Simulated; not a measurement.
# Twisted silicene bilayer, 7.34° (244 atoms): taking the cell apart, part 3 of 3

How much energy holds the two parts of twisted silicene bilayer, 7.34° (244 atoms) together, and how does it fall off with distance?

Kohn-Sham DFT, PBE+D4, PAW (set soft_2), plane waves.

So far. Step 3 (Relaxation): The relaxation was stopped at its limit after 52 steps, 29.3 eV below its start, with a largest force component of 0.50 eV/Å. Step 6 (The upper part alone): The whole (-155086.974 eV) less the lower (-77501.720 eV) and the upper part (-77500.264 eV) leaves -84.990 eV.

## (7) Upper part moved by +0.3 Å

Moving the upper part rigidly maps the well in which it sits.

input.yaml reads:

```yaml
crystal:
  lattice:
    - [30.1476, 0.0, 0.0]
    - [-15.0738, 26.10859, 0.0]
    - [0.0, 0.0, 16.17]
  atoms:
    - { symbol: Si, position: [0.08714, 0.86551, 0.44036] }
    - { symbol: Si, position: [0.08633, 0.78665, 0.44252] }
    - { symbol: Si, position: [0.15256, 0.00826, 0.42856] }
    - { symbol: Si, position: [0.15287, 0.93643, 0.37216] }
    - { symbol: Si, position: [0.09386, 0.64956, 0.41892] }
    - { symbol: Si, position: [0.11077, 0.58438, 0.38517] }
    [... 232 atom lines left out ...]
    - { symbol: Si, position: [0.93773, 0.22892, 0.68972] }
    - { symbol: Si, position: [0.93719, 0.16071, 0.61662] }
    - { symbol: Si, position: [0.01497, 0.37656, 0.67634] }
    - { symbol: Si, position: [0.00574, 0.30014, 0.61802] }
    - { symbol: Si, position: [0.0076, 0.14936, 0.64744] }
    - { symbol: Si, position: [0.0032, 0.07426, 0.60381] }
kpoints:
  mp_grid: { grid: [3, 3, 1] }
hamiltonian:
  xc: pbe
  dispersion: d4
scf:
  occupations: { method: gaussian, width: 0.05 }
output:
  forces: true
  eigenvalues: true
```

Run with:

```sh
$ dft run input.yaml --threads 11 --pin off --max-ram 102400MiB --backend cuda --events-out ev --progress --plain --runs-dir out
```

Numbers of over 12 decimals in the logs are rounded to 6 here.

What it wrote:

```text
[...]
GPU FFT provider: cuFFT
GPU libraries: cuBLAS 13.8.2, cuFFT 12.4.0, cuSOLVER 12.3.4
Crystal: 244 atoms, lattice volume = 12727.590 Å³
Basis set: ecut = 420 eV, 248707 PW (Γ), exchange–correlation on 432×432×240 points (8 copies of the dense FFT grid, shifted against one another)
Bands: 732, of which v1, the nominal top of the filled ones, is band 488 counted from 1 (487 counted from 0)
Symmetry: 1 space group operations
[...]
k-points: 5 of 9 (time reversal used)
[...]
GPU buffer pool allocated for 5598720 grid points (all kernels)
[...]
SCF iter   1: F=—  HF=-155076.371378 eV  |F-HF|=—  |Δ(HF+E_count)|=         —  Δρ=2.69e-3  dr2=5.30e0  ethr=1.77e-3  ⟨swp⟩=8.0  Hψ=21122  notcnv=0  defer=685
[...]
SCF iter  14: F=—  HF=-155075.839740 eV  |F-HF|=—  |Δ(HF+E_count)|=   3.30e-8  Δρ=5.86e-7  dr2=1.67e-7  ethr=6.33e-11  ⟨swp⟩=2.2  Hψ=4012  notcnv=0  defer=1105
SCF iter  15: F=-155075.839740 eV  HF=-155075.839740 eV  |F-HF|=4.05e-8  |Δ(HF+E_count)|=  8.15e-10  Δρ=3.43e-7  dr2=6.11e-8  ethr=1.02e-11  ⟨swp⟩=30.8  Hψ=26084  notcnv=0
[...]
SCF 1 converged in 15 iterations: F = -155075.839740 eV  dr2 = 6.11e-8
[...]
SCF converged after 15 iterations
Free energy (F): -155075.839740 eV
[...]
Internal energy: -155075.768239 eV  (E = F + TS)
E sigma→0 (E₀):  -155075.803990 eV
Entropy (-TS):   -0.071501 eV (-0.293 meV/atom)
Fermi energy:    -0.453898 eV
[...]
Σ components = -155075.839740   (vs F -155075.839740, Δ=0.00e0)
--- Forces (eV/Å), atoms counted from 1 ---
  atom   1  Si    -0.12830417    -0.00828761     0.05545612
  atom   2  Si     0.02334283     0.03379554     0.80095165
  atom   3  Si    -0.03309496     0.07950456     0.27897669
  atom   4  Si     0.07682418     0.27286977     0.20465563
[...]
atom 244  Si     0.18407346     0.06496107    -0.07065774
  max |Σ_I F_I| component: 9.92e-5 eV/Å
--- Band table (eV; the first three rows and the last of 5) ---
[...]
```

Run time: 44 s. Hardware: 1 × NVIDIA H100 80GB HBM3 with 11 threads of AMD EPYC 7R13 (Zen 3), shared host; peak memory 3.3 GiB.

Upper part moved by +0.3 Å: the energy stands 11.1 eV above that of the reference.

## (8) Upper part moved by -0.3 Å

Another point of the curve.

Input and log are left out; they have the form of those shown for this kind of step.

The job ended after 46 s (1 × NVIDIA H100 80GB HBM3 with 11 threads of AMD EPYC 7R13 (Zen 3), shared host; peak memory 3.3 GiB).

Upper part moved by -0.3 Å: the energy stands 20.4 eV above that of the reference.

## (9) Upper part moved by +0.8 Å

Another point of the curve.

Changes to input.yaml since step 7:

```diff
@@ -13,8 +13,8 @@
     [... 232 atom lines left out ...]
-    - { symbol: Si, position: [0.93773, 0.22892, 0.68972] }
-    - { symbol: Si, position: [0.93719, 0.16071, 0.61662] }
-    - { symbol: Si, position: [0.01497, 0.37656, 0.67634] }
-    - { symbol: Si, position: [0.00574, 0.30014, 0.61802] }
-    - { symbol: Si, position: [0.0076, 0.14936, 0.64744] }
-    - { symbol: Si, position: [0.0032, 0.07426, 0.60381] }
+    - { symbol: Si, position: [0.93773, 0.22892, 0.72064] }
+    - { symbol: Si, position: [0.93719, 0.16071, 0.64754] }
+    - { symbol: Si, position: [0.01497, 0.37656, 0.70726] }
+    - { symbol: Si, position: [0.00574, 0.30014, 0.64894] }
+    - { symbol: Si, position: [0.0076, 0.14936, 0.67836] }
+    - { symbol: Si, position: [0.0032, 0.07426, 0.63473] }
 kpoints:
```

What it wrote:

```text
[...]
GPU FFT provider: cuFFT
GPU libraries: cuBLAS 13.8.2, cuFFT 12.4.0, cuSOLVER 12.3.4
Crystal: 244 atoms, lattice volume = 12727.590 Å³
Basis set: ecut = 420 eV, 248707 PW (Γ), exchange–correlation on 432×432×240 points (8 copies of the dense FFT grid, shifted against one another)
Bands: 732, of which v1, the nominal top of the filled ones, is band 488 counted from 1 (487 counted from 0)
Symmetry: 1 space group operations
[...]
k-points: 5 of 9 (time reversal used)
[...]
GPU buffer pool allocated for 5598720 grid points (all kernels)
[...]
SCF iter   1: F=—  HF=-155049.430241 eV  |F-HF|=—  |Δ(HF+E_count)|=         —  Δρ=2.56e-3  dr2=3.37e0  ethr=1.77e-3  ⟨swp⟩=8.0  Hψ=19236  notcnv=0  defer=566
[...]
SCF iter  11: F=—  HF=-155048.965000 eV  |F-HF|=—  |Δ(HF+E_count)|=   2.58e-8  Δρ=7.45e-7  dr2=2.42e-7  ethr=1.37e-10  ⟨swp⟩=2.0  Hψ=5000  notcnv=0  defer=1114
SCF iter  12: F=-155048.965000 eV  HF=-155048.965000 eV  |F-HF|=2.39e-8  |Δ(HF+E_count)|=   1.23e-8  Δρ=3.36e-7  dr2=4.56e-8  ethr=1.02e-11  ⟨swp⟩=22.2  Hψ=26068  notcnv=0
SCF 1 converged in 12 iterations: F = -155048.965000 eV  dr2 = 4.56e-8
[...]
SCF converged after 12 iterations
Free energy (F): -155048.965000 eV
[...]
Internal energy: -155048.867468 eV  (E = F + TS)
E sigma→0 (E₀):  -155048.916234 eV
Entropy (-TS):   -0.097533 eV (-0.400 meV/atom)
Fermi energy:    -0.492141 eV
[...]
Σ components = -155048.965000   (vs F -155048.965000, Δ=0.00e0)
--- Forces (eV/Å), atoms counted from 1 ---
  atom   1  Si    -0.02621554     0.02934521     0.37131104
  atom   2  Si     0.06438049     0.05530693     0.68925856
  atom   3  Si    -0.05357177    -0.04936534    -0.32518781
  atom   4  Si     0.27077434     0.28347048     0.49723191
[...]
atom 244  Si     0.24895357     0.02459744     0.20268427
  max |Σ_I F_I| component: 2.18e-5 eV/Å
--- Band table (eV; the first three rows and the last of 5) ---
[...]
```

Run time: 38 s. Hardware: 1 × NVIDIA H100 80GB HBM3 with 11 threads; peak memory 3.3 GiB.

Upper part moved by +0.8 Å: the energy stands 38.0 eV above that of the reference.

## (10) Upper part moved by +1.6 Å

Another point of the curve.

Input and log are left out; they have the form of those shown for this kind of step.

Elapsed: 42 s, on 1 × NVIDIA H100 80GB HBM3 with 11 threads of AMD EPYC 7R13 (Zen 3), shared host; peak memory 3.3 GiB.

Upper part moved by +1.6 Å: the energy stands 67.1 eV above that of the reference.

## (11) Interaction energy

Whole cell less its two parts, each frozen at the geometry of the whole and solved in the same cell with the same functional, so that energy zeros cancel. The upper part is 'layer 2' and the lower part 'layer 1'. The nearest atoms of the two parts stand 2.33 Å apart. The face is 787.1 Å².

| functional | interaction energy (eV) | of it, the added dispersion term (eV) | per area (meV/Å²) | per area (J/m²) | per atom of the upper part (meV) |
| --- | --- | --- | --- | --- | --- |
| PBE+D4 | -84.990 | -17.356 | -108.0 | -1.73 | -696.6 |

## (12) Energy against separation

The upper part is moved rigidly along the normal from its place in the reference.

| shift (Å) | energy change (eV) | per area (meV/Å²) | share of the binding lost (%) |
| --- | --- | --- | --- |
| -0.3 | 20.355 | 25.86 | - |
| +0.0 | 0.000 | 0.00 | - |
| +0.3 | 11.135 | 14.15 | 13 |
| +0.8 | 38.009 | 48.29 | 45 |
| +1.6 | 67.123 | 85.28 | 79 |

## (13) Levels of whole and parts

| cell | level spacing (eV) | vacuum level at the upper face, over the highest filled level, or over E_F where no gap is given (eV) | moment (μB) |
| --- | --- | --- | --- |
| whole | - | 4.72 | no spin |
| lower part | - | 4.59 | no spin |
| upper part | - | 4.58 | no spin |

A dash marks a cell without a clear gap, or without a flat potential in the vacuum.

## (14) Findings

The parts bind with 108.0 meV/Å² (85.0 eV for the cell) at the level PBE+D4, far more than van der Waals binding between intact sheets, and bonds of chemical length cross the interface. The added dispersion term contributes -17.356 eV, the functional itself -67.634 eV. The curvature over ±0.3 Å is 7.1×10²⁰ N/m³, and the energy rises faster on the near side. At +1.6 Å, 79 % of the binding is lost; the shift also narrows the vacuum to the periodic image.

**Limits.** The parts are frozen, so the energy of their deformation isn't counted. The relaxation stopped at its limit, so the geometry called relaxed here isn't at a minimum. No correction is made for dipoles across the vacuum, and the parts also feel their periodic images through it. The program warns that the dispersion model switches its C6 values near this geometry, which can put artefacts into forces and pressure.

The DFT runs together took 24 min of wall time.

[Logs are printed without paths, hosts, clocks, repeated set-up lines and the standing remarks that a program may print on its own settings, such as how far it seeks lower states.]

[Hosts, paths, dates, database ids (printed as entryN), source tags and the programs' standing remarks are cut or masked in the printed files.]
